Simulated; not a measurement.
# Calculated records

Lattice dynamics of CaS (model cell, started as zinc blende). The structure is cubic, space group F-43m (No. 216). The conventional cell has a = 6.228 Å, b = 6.228 Å, c = 6.228 Å, α = 90.00°, β = 90.00°, γ = 90.00°. Ca has 4 S at 2.70 Å nearest. Nearest to S lie 4 Ca at 2.70 Å. Farther neighbours and most contacts between anions are not listed. The calculation used DFT PBEsol, scalar-relativistic, plane waves, PAW; PAW set soft_1, with cutoff 420 eV, 8×8×8 k-mesh, 4×4×4 q-mesh, fixed occupations, PAW set soft 1 in one of its runs. The space group after relaxation (within 0.01 Å) is F-43m and the volume per atom is 30.2 Å³. The gap on the k-mesh is 3.59 eV. The highest optical mode at the zone centre (no LO-TO term) is 264 cm⁻¹. The top of the zone-centre spectrum with the field is 344 cm⁻¹, the lowest optical zone-centre mode is 264 cm⁻¹ and the mean high-frequency dielectric constant is 3.71. The mean static dielectric constant is 6.29, the largest Born charge (third of the trace) is 1.98 e and the lowest mode on the q mesh (acoustic modes at Γ apart) is 35.4 cm⁻¹. The highest frequency on the path or at a solved wavevector is 344 cm⁻¹. The zero-point energy per atom is 35.2 meV, the heat capacity at 300 K is 23.0 J/(mol atoms K) and the vibrational entropy at 300 K is 32.3 J/(mol atoms K). The Debye temperature (second moment) is 388 K and the imaginary modes on the 4×4×4 q mesh are none. It took 4 runs, 2 min in all on 4 threads of Arm Neoverse V2, shared host (the runs of this entry). The structure is a minimum as far as tested: no mode is imaginary at the 8 irreducible wavevectors of the 4×4×4 mesh, and the softest away from the acoustic zeros lies at 35 cm⁻¹. Without the field, the optical modes at Γ form one degenerate level at 264 cm⁻¹. The structure was built from a prototype and need not be the compound's stable phase. The program's warnings: phonon interpolation lacks quadrupole term. The program warns that the interpolation holds no quadrupole term, so branches close to Γ can be off in this crystal. The PAW files were made for PBE and serve the other functionals too. The starting cell was built on a prototype and not taken from a measurement, so the phase need not exist. With the macroscopic field of the longitudinal modes the top of the zone-centre spectrum lies at 344 cm⁻¹, against 264 cm⁻¹ without it. Averaged over orientations, the strongest Raman line at 532 nm and 300 K is at 264 cm⁻¹, among the modes without the field; their longitudinal partners can be Raman active too. These are harmonic frequencies at zero temperature: anharmonic shifts, linewidths and thermal expansion are left out.

```
Ca S
1.0
     0.00000    3.11393    3.11393
     3.11393    0.00000    3.11393
     3.11393    3.11393    0.00000
Ca S
1 1
Cartesian
  0.0000 0.0000 0.0000
  1.5570 1.5570 1.5570
```

[Logs are printed without paths, hosts, clocks, repeated set-up lines and the standing remarks that a program may print on its own settings, such as how far it seeks lower states.]

[Hosts, paths, dates, database ids (printed as entryN), source tags and the programs' standing remarks are cut or masked in the printed files.]
